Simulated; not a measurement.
# Sr2AgO2F: complex band structure

A new crystal, Sr2AgO2F: structure, gap and complex bands. It is built by putting Ag for Cu, F for Br in the Sr2CuBrO2 structure of space group R-3m, with the volume rescaled by atomic radii. The parent structure comes from the Materials Project.

Method: LDA DFT, plane waves, PAW files, in the first sound run; inputs show where later runs differ.

Report form: the programs' logs are mostly left out.

The structure was built from a prototype and need not be the compound's stable phase.

## Step 1: Starting point

Symmetry: R-3m, No. 166, trigonal system. The conventional cell has a = 3.932 Å, b = 3.932 Å, c = 27.519 Å, α = 90.00°, β = 90.00°, γ = 120.00°. Nearest to Sr lie 3 O at 2.35 Å and 3 F at 3.17 Å. Nearest to Ag lie 2 O at 1.75 Å. Nearest to F lie 6 Sr at 3.17 Å. O has 1 Ag at 1.75 Å and 3 Sr at 2.35 Å nearest. It derives from Sr2CuBrO2. Ag for Cu, F for Br in the Sr2CuBrO2 structure of space group R-3m. Farther neighbours and most contacts between anions are not listed.

As a file:

```cif
data_structure
_symmetry_space_group_name_H-M 'R-3m:H'
_symmetry_Int_Tables_number 166
_cell_length_a 3.9317
_cell_length_b 3.9317
_cell_length_c 27.5192
_cell_angle_alpha 90.000
_cell_angle_beta 90.000
_cell_angle_gamma 120.000
_cell_volume 368.41
loop_
_atom_site_label
_atom_site_type_symbol
_atom_site_symmetry_multiplicity
_atom_site_Wyckoff_symbol
_atom_site_fract_x
_atom_site_fract_y
_atom_site_fract_z
_atom_site_occupancy
Sr1 Sr 6 c 0.33333 0.66667 0.91950 1
Ag1 Ag 3 b 0.66667 0.33333 0.83333 1
F1 F 3 a 0.00000 0.00000 0.00000 1
O1 O 6 c 0.66667 0.33333 0.76986 1
```

## Step 2: Relaxing the new crystal

The substituted atoms don't fit the parent's cell, so cell and atoms relax together. A small smearing keeps the run stable in case the gap closes on the way.

input.yaml reads:

```yaml
crystal:
  lattice:
    - [1.9658612965, 1.1349905487, 9.1730752855]
    - [-1.9658612965, 1.1349905487, 9.1730752855]
    - [0.0, -2.2699810974, 9.1730752855]
  atoms:
    - { symbol: Sr, position: [0.25283633, 0.25283633, 0.25283633] }
    - { symbol: Sr, position: [0.74716367, 0.74716367, 0.74716367] }
    - { symbol: Ag, position: [0.5, 0.5, 0.5] }
    - { symbol: F, position: [0.0, 0.0, 0.0] }
    - { symbol: O, position: [0.43652211, 0.43652211, 0.43652211] }
    - { symbol: O, position: [0.56347789, 0.56347789, 0.56347789] }
kpoints:
  mp_grid: { grid: [6, 6, 6] }
scf:
  occupations: { method: gaussian, width: 0.03 }
hamiltonian:
  xc: lda
output:
  forces: true
  stress: true
relax:
  f_tol: 0.02
  max_steps: 60
  cell: {}
```

Run with:

```bash
$ dft run input.yaml --threads 2 --pin off --max-ram 4096MiB --backend cpu --events-out ev --progress --plain --runs-dir out
```

It took 33 s on 2 threads of Arm Neoverse V2, shared host; peak memory 0.44 GiB.

Step by step:

| step | energy less that of the first step (eV) | largest force component (eV/Å) | pressure (GPa) | volume (Å³) |
| --- | --- | --- | --- | --- |
| 1 | 0.0000 | 6.7303 | 7.61 | 122.80 |
| 2 | -1.5139 | 2.6790 | 0.38 | 120.73 |
| 3 | -2.1608 | 1.2120 | 0.47 | 112.10 |
| 4 | -2.3178 | 0.4226 | 1.64 | 106.95 |
| 5 | -2.3330 | 0.1344 | 0.38 | 108.19 |
| 6 | -2.3337 | 0.0529 | -0.18 | 108.69 |
| 7 | -2.3350 | 0.0082 | 0.06 | 108.35 |
| 8 | -2.3347 | 0.0009 | 0.00 | 108.46 |
| 9* | -2.3149 | 0.0012 | -0.33 | 108.46 |
| 10 | -2.3170 | 0.0030 | 0.00 | 107.93 |
| 11* | -2.3156 | 0.0029 | -0.01 | 107.93 |

Relaxation steps marked * repeat the geometry before them on a plane-wave basis chosen anew for their cell, so energy and pressure can jump there.

The run keeps the 12 symmetry operations that it works with, so distortions that break them were not tested.

| conventional cell, symmetrised | before | after | change |
| --- | --- | --- | --- |
| a (Å) | 3.932 | 3.837 | -2.4 % |
| b (Å) | 3.932 | 3.837 | -2.4 % |
| c (Å) | 27.519 | 25.396 | -7.7 % |
| volume (Å³/atom) | 20.47 | 17.99 | -12.1 % |

The atoms that moved most (Å, as changes of fractional coordinates times the final cell):

```
atom     dx     dy      dz  length
 Sr2  0.000  0.000  -0.496   0.496
 Sr1  0.000  0.000   0.496   0.496
  O6  0.000  0.000   0.377   0.377
  O5  0.000  0.000  -0.377   0.377
```

This step gave:

```yaml
free_energy: -16257.5280 eV
fermi_energy: 8.446 eV
pressure: -0.01485 GPa
```

The largest force component on a free atom ends at 0.0029 eV/Å.

## Step 3: The bulk crystal and its band edges

The energy window and the wavevectors of the next steps follow from the band edges, so these are searched first, off the mesh as well.

input.yaml reads:

```yaml
crystal:
  lattice:
    - [1.9184758263, 1.1076325347, 8.4653165936]
    - [-1.9184758263, 1.1076325347, 8.4653165936]
    - [0.0, -2.2152650694, 8.4653165936]
  atoms:
    - { symbol: Sr, position: [0.2723690455, 0.2723690455, 0.2723690455] }
    - { symbol: Sr, position: [0.7276309545, 0.7276309545, 0.7276309545] }
    - { symbol: Ag, position: [0.5, 0.5, 0.5] }
    - { symbol: F, position: [0.0, 0.0, 0.0] }
    - { symbol: O, position: [0.4216922497, 0.4216922497, 0.4216922497] }
    - { symbol: O, position: [0.5783077503, 0.5783077503, 0.5783077503] }
kpoints:
  mp_grid: { grid: [8, 8, 8] }
  band_path: { path: [VBM, CBM], npoints: 30 }
scf:
  occupations: { method: fixed }
hamiltonian:
  xc: lda
output:
  eigenvalues: true
  write_potential: true
  write_density: true
  volumetric_format: npy
  elf: true
```

Elapsed: 15 s, on 2 threads; peak memory 0.46 GiB; 30 s of CPU time.

This step gave:

```yaml
free_energy: -16257.5281 eV
fermi_energy: 7.126 eV
gap_on_the_k_mesh: 2.639 eV
gap_on_path: 2.639 eV, by band count; negative where bands overlap
direct_gap_on_path: 3.133 eV
edge_places_on_path: 0, 0.9535 1/A along the path
```

Electronic bands along the path, in eV, zero at the Fermi level (highest filled level under fixed occupations); v1 is the highest filled band, c1 the lowest empty one:

```
  point     v4     v3     v2     v1    c1    c2    c3    c4
    VBM  -1.16  -0.44  -0.05   0.00  3.13  4.99  5.07  6.18
halfway  -1.38  -1.28  -0.40  -0.27  3.17  5.13  5.75  6.33
    CBM  -1.58  -1.58  -0.52  -0.52  2.64  5.37  5.62  6.52
```

ELF in the ac plane of the cell as run, not the conventional one, at fractional y = 0.000, with atoms of F within 0.2 Å of it. It is the smooth field of the valence electrons, not physical close to the nuclei.

Values, 13 rows by 16 columns, each cell a mean:
```
0.67 0.74 0.52 0.07 0.03 0.03 0.03 0.05 0.08 0.07 0.05 0.03 0.02 0.02 0.21 0.66
0.53 0.77 0.79 0.45 0.06 0.09 0.07 0.04 0.06 0.10 0.10 0.07 0.04 0.03 0.02 0.12
0.04 0.27 0.61 0.69 0.28 0.09 0.27 0.21 0.08 0.06 0.12 0.13 0.08 0.04 0.03 0.02
0.02 0.04 0.08 0.27 0.37 0.12 0.19 0.46 0.38 0.15 0.07 0.12 0.13 0.09 0.05 0.02
0.02 0.04 0.13 0.15 0.09 0.09 0.05 0.25 0.56 0.49 0.22 0.07 0.10 0.12 0.08 0.05
0.05 0.03 0.08 0.28 0.38 0.19 0.04 0.03 0.24 0.55 0.54 0.26 0.06 0.07 0.09 0.07
0.07 0.07 0.05 0.11 0.39 0.55 0.36 0.08 0.02 0.16 0.45 0.50 0.23 0.06 0.05 0.07
0.06 0.08 0.10 0.06 0.12 0.39 0.59 0.46 0.11 0.02 0.07 0.24 0.33 0.16 0.04 0.04
0.03 0.06 0.10 0.13 0.08 0.10 0.33 0.54 0.45 0.11 0.09 0.13 0.09 0.12 0.06 0.02
0.02 0.03 0.06 0.11 0.14 0.09 0.07 0.21 0.41 0.33 0.09 0.31 0.47 0.23 0.05 0.02
0.02 0.02 0.03 0.06 0.10 0.12 0.09 0.05 0.10 0.21 0.15 0.11 0.57 0.75 0.55 0.18
0.37 0.05 0.02 0.03 0.04 0.07 0.09 0.08 0.04 0.04 0.06 0.05 0.18 0.69 0.78 0.73
0.70 0.50 0.08 0.02 0.02 0.03 0.06 0.07 0.06 0.04 0.02 0.02 0.02 0.23 0.70 0.65
```
Columns run along a (8.8 Å), rows up along c (8.8 Å). Atoms in or near the plane, at fractional coordinates: F at (0.00, 0.00).

Valence density in the ac plane of the cell as run, not the conventional one, at fractional y = 0.000, with atoms of F within 0.2 Å of it. It is the smooth field of the valence electrons, not physical close to the nuclei.

Values in units of 1e0 e/Å³, 13 rows by 16 columns, each cell a mean:
```
8.4 5.6 0.7 0.1 0.0 0.0 0.0 0.0 0.0 0.0 0.0 0.0 0.0 0.0 0.1 1.7
0.7 3.2 2.3 0.4 0.1 0.1 0.1 0.1 0.0 0.0 0.0 0.0 0.0 0.0 0.0 0.1
0.1 0.2 0.7 0.6 0.2 0.1 0.2 0.2 0.1 0.1 0.1 0.1 0.0 0.0 0.0 0.0
0.0 0.1 0.1 0.2 0.2 0.1 0.2 0.4 0.4 0.2 0.1 0.1 0.1 0.0 0.0 0.0
0.0 0.1 0.1 0.2 0.1 0.1 0.1 0.2 0.6 0.7 0.3 0.1 0.1 0.1 0.0 0.0
0.0 0.0 0.1 0.3 0.3 0.2 0.1 0.0 0.2 0.6 0.7 0.3 0.1 0.0 0.0 0.0
0.0 0.0 0.0 0.1 0.4 0.6 0.3 0.1 0.0 0.1 0.4 0.5 0.2 0.1 0.0 0.0
0.0 0.0 0.0 0.1 0.1 0.5 0.8 0.4 0.1 0.0 0.1 0.2 0.3 0.2 0.1 0.0
0.0 0.0 0.0 0.1 0.1 0.1 0.4 0.7 0.4 0.1 0.1 0.1 0.1 0.1 0.1 0.0
0.0 0.0 0.0 0.0 0.1 0.1 0.1 0.3 0.4 0.3 0.1 0.2 0.3 0.2 0.1 0.0
0.0 0.0 0.0 0.0 0.0 0.1 0.0 0.1 0.1 0.2 0.1 0.1 0.5 1.1 0.7 0.1
0.3 0.0 0.0 0.0 0.0 0.0 0.0 0.0 0.0 0.1 0.1 0.1 0.2 1.2 4.6 2.8
6.0 0.6 0.1 0.0 0.0 0.0 0.0 0.0 0.0 0.0 0.0 0.0 0.0 0.2 2.2 9.4
```
Columns run along a (8.8 Å), rows up along c (8.8 Å). Atoms in or near the plane, at fractional coordinates: F at (0.00, 0.00).

Electrostatic potential energy in the ac plane of the cell as run, not the conventional one, at fractional y = 0.000, with atoms of F within 0.2 Å of it. With pseudopotentials it is smooth inside the atoms' cores, unlike the true potential.

Ten even steps from '0' (-20 eV) to '9' (12 eV), each cell a mean:
```
0028999999999999999999981
2003999899999999999999998
8300699888999999999999999
9962489888889999999999999
9998789987778999999999999
9999999987666889999999999
9988999998765678999999999
9988889998865457899999999
9988778899876435789999999
9998777788887643578999999
9999876678888764457899999
9999876556788876546789999
9999987544678888655689999
9999998753467888876678999
9999999875346789887778899
9999999987545688998888899
9999999998755578999988889
9999999999876667899999999
9999999999988767889999999
9999999999999877889975799
9999999999999988889971059
8999999999999999888994003
2899999999999999999998200
0189999999999999999999810
```
Columns run along a (8.8 Å; values clipped at the 3rd and 97th percentile), rows up along c (8.8 Å). Atoms in or near the plane, at fractional coordinates: F at (0.00, 0.00).

The searched edges give 2.64 eV, as on the mesh.

## Step 4: Decaying states in the gap

This step: LDA DFT, plane waves, PAW files; complex bands by layer matching along the plane's normal.

The same crystal is laid in a cell whose first two vectors span the (001) plane (indices of the standard conventional cell, whose axes can be ordered otherwise than in the bulk input). At fixed energy and wavevector in the plane the solver finds all kz, real and complex. A few wavevectors are listed, (0, 0), (-0.5, 0) and (0.5, 0) (two of them one point) in units of the plane's reciprocal vectors; the slowest state needn't be among them.

input.yaml reads:

```yaml
crystal:
  lattice:
    - [3.836951653, 0.0, 0.0]
    - [1.918475826, 3.322897604, 0.0]
    - [1.918475826, 1.107632535, 8.465316594]
  atoms:
    - { symbol: Sr, position: [0.7276309545, 0.7276309545, 0.8171071365] }
    - { symbol: Sr, position: [0.2723690455, 0.2723690455, 0.1828928635] }
    - { symbol: Ag, position: [0.5, 0.5, 0.5] }
    - { symbol: F, position: [0.0, 0.0, 0.0] }
    - { symbol: O, position: [0.5783077503, 0.5783077503, 0.2650767491] }
    - { symbol: O, position: [0.4216922497, 0.4216922497, 0.7349232509] }
kpoints:
  mp_grid: { grid: [8, 8, 8] }
scf:
  occupations: { method: fixed }
hamiltonian:
  xc: lda
output:
  eigenvalues: true
  transmission:
    leads: [[0, 0]]
    kpoints: [[0.0, 0.0], [-0.5, 0.0], [0.5, 0.0]]
    e_range: [-1.0, 3.64]
    de: 0.09
```

It took 20 s on 2 threads; peak memory 0.45 GiB.

Numbers from this step:

```yaml
level_to_which_the_leads_are_filled: 1.319 eV from the Fermi level
decay_constant_at_the_filling_level_zone_centre: 0.4464 Å⁻¹
decay_constant_at_the_filling_level_slowest_listed_point: 0.4464 Å⁻¹
```

K parallel (0, 0); values up to 1.5 1/Å, a degenerate pair printed once or twice; energies at which all values exceed this have no row. Table of Im kz of the slowest decaying states by energy, zero at the highest filled level on the SCF mesh:

| energy (eV) | decay 1 (Å⁻¹) | decay 2 (Å⁻¹) | decay 3 (Å⁻¹) | decay 4 (Å⁻¹) |
| --- | --- | --- | --- | --- |
| -1.00 | 0.280 | 0.458 | 1.04 | 1.21 |
| -0.82 | 0.267 | 0.467 | 1.04 | 1.20 |
| -0.64 | 0.207 | 0.474 | 1.04 | 1.19 |
| -0.46 | 0.479 | 1.04 | 1.18 | - |
| -0.28 | 0.277 | 0.482 | 1.04 | 1.17 |
| -0.10 | 0.373 | 0.483 | 1.04 | 1.17 |
| -0.01 | 0.407 | 0.483 | 1.04 | 1.16 |
| 0.08 | 0.436 | 0.483 | 1.04 | 1.16 |
| 0.26 | 0.481 | 0.483 | 1.04 | 1.15 |
| 0.44 | 0.479 | 0.522 | 1.04 | 1.14 |
| 0.62 | 0.475 | 0.554 | 1.03 | 1.13 |
| 0.80 | 0.470 | 0.581 | 1.03 | 1.11 |
| 0.98 | 0.463 | 0.605 | 1.02 | 1.10 |
| 1.16 | 0.456 | 0.625 | 1.02 | 1.09 |
| 1.43 | 0.441 | 0.651 | 1.01 | 1.07 |
| 1.61 | 0.430 | 0.665 | 1.01 | 1.06 |
| 1.79 | 0.416 | 0.677 | 1.00 | 1.05 |
| 1.97 | 0.346 | 0.453 | 0.688 | 1.00 |
| 2.15 | 0.286 | 0.474 | 0.696 | 0.996 |
| 2.33 | 0.224 | 0.487 | 0.703 | 0.992 |
| 2.51 | 0.144 | 0.495 | 0.707 | 0.988 |
| 2.69 | 0.501 | 0.710 | 0.977 | 0.984 |
| 2.87 | 0.505 | 0.712 | 0.961 | 0.981 |
| 3.05 | 0.508 | 0.711 | 0.944 | 0.978 |
| 3.23 | 0.511 | 0.709 | 0.927 | 0.975 |
| 3.41 | 0.0218 | 0.512 | 0.705 | 0.910 |
| 3.59 | 0.0244 | 0.512 | 0.699 | 0.891 |

K parallel (-0.5, 0); values up to 1.5 1/Å, a degenerate pair printed once or twice; energies at which all values exceed this have no row. The Im kz of the slowest decaying states by energy, zero at the highest filled level on the SCF mesh:

```
energy (eV)  decay 1 (Å⁻¹)  decay 2 (Å⁻¹)  decay 3 (Å⁻¹)  decay 4 (Å⁻¹)
    -1.0000          0.291          0.353          0.371          0.948
    -0.7300          0.242          0.367          0.470          0.966
    -0.4600          0.343          0.485          0.947           1.24
    -0.2800          0.276          0.288          0.459          0.931
    -0.0100          0.182          0.397          0.904           1.28
     0.2600          0.393          0.471          0.527          0.873
     0.5300          0.476          0.535          0.632          0.763
     0.7100          0.514          0.610          0.637          0.678
     0.9800          0.561          0.595          0.731          0.957
     1.2500          0.570          0.596          0.771          0.960
     1.5200          0.545          0.619          0.803          0.956
     1.7900          0.519          0.635          0.830          0.949
     1.9700          0.500          0.643          0.846          0.942
     2.2400          0.468          0.649          0.866          0.931
     2.5100          0.429          0.649          0.886          0.918
     2.7800          0.376          0.645          0.904          0.904
     2.9600          0.316          0.640          0.894          0.917
     3.2300          0.212          0.351          0.627          0.879
     3.5000          0.271          0.388          0.609          0.862
```

K parallel (0.5, 0); values up to 1.5 1/Å, a degenerate pair printed once or twice; energies at which all values exceed this have no row. Table of Im kz of the slowest decaying states by energy, zero at the highest filled level on the SCF mesh:

| energy (eV) | decay 1 (Å⁻¹) | decay 2 (Å⁻¹) | decay 3 (Å⁻¹) | decay 4 (Å⁻¹) |
| --- | --- | --- | --- | --- |
| -1.0000 | 0.291 | 0.353 | 0.371 | 0.948 |
| -0.7300 | 0.242 | 0.367 | 0.470 | 0.966 |
| -0.4600 | 0.343 | 0.485 | 0.947 | 1.24 |
| -0.2800 | 0.276 | 0.288 | 0.459 | 0.931 |
| -0.0100 | 0.182 | 0.397 | 0.904 | 1.28 |
| 0.2600 | 0.393 | 0.471 | 0.527 | 0.873 |
| 0.5300 | 0.476 | 0.535 | 0.632 | 0.763 |
| 0.7100 | 0.514 | 0.610 | 0.637 | 0.678 |
| 0.9800 | 0.561 | 0.595 | 0.731 | 0.957 |
| 1.2500 | 0.570 | 0.596 | 0.771 | 0.960 |
| 1.5200 | 0.545 | 0.619 | 0.803 | 0.956 |
| 1.7900 | 0.519 | 0.635 | 0.830 | 0.949 |
| 1.9700 | 0.500 | 0.643 | 0.846 | 0.942 |
| 2.2400 | 0.468 | 0.649 | 0.866 | 0.931 |
| 2.5100 | 0.429 | 0.649 | 0.886 | 0.918 |
| 2.7800 | 0.376 | 0.645 | 0.904 | 0.904 |
| 2.9600 | 0.316 | 0.640 | 0.894 | 0.917 |
| 3.2300 | 0.212 | 0.351 | 0.627 | 0.879 |
| 3.5000 | 0.271 | 0.388 | 0.609 | 0.862 |

At the listed wavevectors the last open channel is at -0.01 eV and the next at +2.69 eV on the grid. At +1.34 eV, the grid energy nearest the filling level (the middle of the gap on the SCF mesh), the slowest state at the listed wavevectors decays with κ = 0.446 Å⁻¹, its amplitude falling by e over 2.2 Å. Through 1 nm of this crystal that state's transmission falls by exp(−2 × 0.446 Å⁻¹ × 10 Å) = 1.3e-4.

## Step 5: Decay over the two-dimensional zone

The listed points could miss the slowest state, so one energy near mid-gap is solved on a mesh of 12×12.

Changes to input.yaml since step 4:

```diff
@@ -20,6 +20,2 @@
   eigenvalues: true
-  transmission:
-    leads: [[0, 0]]
-    kpoints: [[0.0, 0.0], [-0.5, 0.0], [0.5, 0.0]]
-    e_range: [-1.0, 3.64]
-    de: 0.09
+  transmission: { leads: [[0, 0]], kmesh: [12, 12], e_range: [1.32, 1.33], de: 0.05 }
```

The job ended after 11 s (2 threads; peak memory 0.46 GiB; 22 s of CPU time).

This step gave:

```yaml
least_decay_constant_on_the_mesh: 0.4475 Å⁻¹
```

Slowest decay constant (1/Å; 0 where a channel is open) over k1 and k2. At 1.3200 eV from the Fermi level.

Ten even steps from '0' (0.448) to '9' (0.764):
```
244442002200
149410012100
444421011012
141221010122
220111001110
300000000000
201110011102
122101012214
421011012444
100121001494
200220024444
321412321412
```
Columns: k1 (b1) from -0.5 to 0.417; rows upwards: k2 (b2) from -0.5 to 0.417.

The least value on the mesh is 0.448 Å⁻¹ at +1.32 eV. At that energy the listed points give about 0.447 Å⁻¹ by interpolation, so the mesh holds no clearly slower state.

## Step 6: Band edges at another level, cutoff 1500 eV

This step: LDA DFT, plane waves, JTH PAW files.

The edges again with JTH files, at the same atoms. Against that run the cutoff is 1500 eV against 420.

input.yaml reads:

```yaml
crystal:
  lattice:
    - [1.9184758263, 1.1076325347, 8.4653165936]
    - [-1.9184758263, 1.1076325347, 8.4653165936]
    - [0.0, -2.2152650694, 8.4653165936]
  atoms:
    - { symbol: Sr, position: [0.2723690455, 0.2723690455, 0.2723690455] }
    - { symbol: Sr, position: [0.7276309545, 0.7276309545, 0.7276309545] }
    - { symbol: Ag, position: [0.5, 0.5, 0.5] }
    - { symbol: F, position: [0.0, 0.0, 0.0] }
    - { symbol: O, position: [0.4216922497, 0.4216922497, 0.4216922497] }
    - { symbol: O, position: [0.5783077503, 0.5783077503, 0.5783077503] }
kpoints:
  mp_grid: { grid: [8, 8, 8] }
  band_path: { path: [VBM, CBM], npoints: 30 }
scf:
  occupations: { method: fixed }
hamiltonian:
  xc: lda
  pseudopotentials: { kind: paw, source: jth }
output:
  eigenvalues: true
```

Elapsed: 79 s, on 2 threads; peak memory 1.4 GiB; 2.6 min of CPU time.

Numbers from this step:

| Property | Result |
| --- | --- |
| free energy | -13489.2302 eV |
| Fermi energy | 6.489 eV |
| gap on the k-mesh | 2.636 eV |
| gap on path | 2.636 eV, by band count; negative where bands overlap |
| direct gap on path | 3.140 eV |

The electronic bands at the labelled points (eV, zero at the Fermi level (highest filled level under fixed occupations); v1 is the highest filled band, c1 the lowest empty one):

```
  point     v4     v3     v2     v1    c1    c2    c3    c4
    VBM  -1.15  -0.45  -0.06   0.00  3.14  5.00  5.08  6.19
halfway  -1.37  -1.28  -0.40  -0.27  3.17  5.14  5.77  6.34
    CBM  -1.56  -1.56  -0.53  -0.53  2.64  5.37  5.65  6.53
```

The searched edges give 2.64 eV, as on the mesh.

[end of part 1 of 2]

[Logs are printed without paths, hosts, clocks, repeated set-up lines and the standing remarks that a program may print on its own settings, such as how far it seeks lower states.]

[Hosts, paths, dates, database ids (printed as entryN), source tags and the programs' standing remarks are cut or masked in the printed files.]

[New means built here by substitution; the compound itself may be known and measured.]
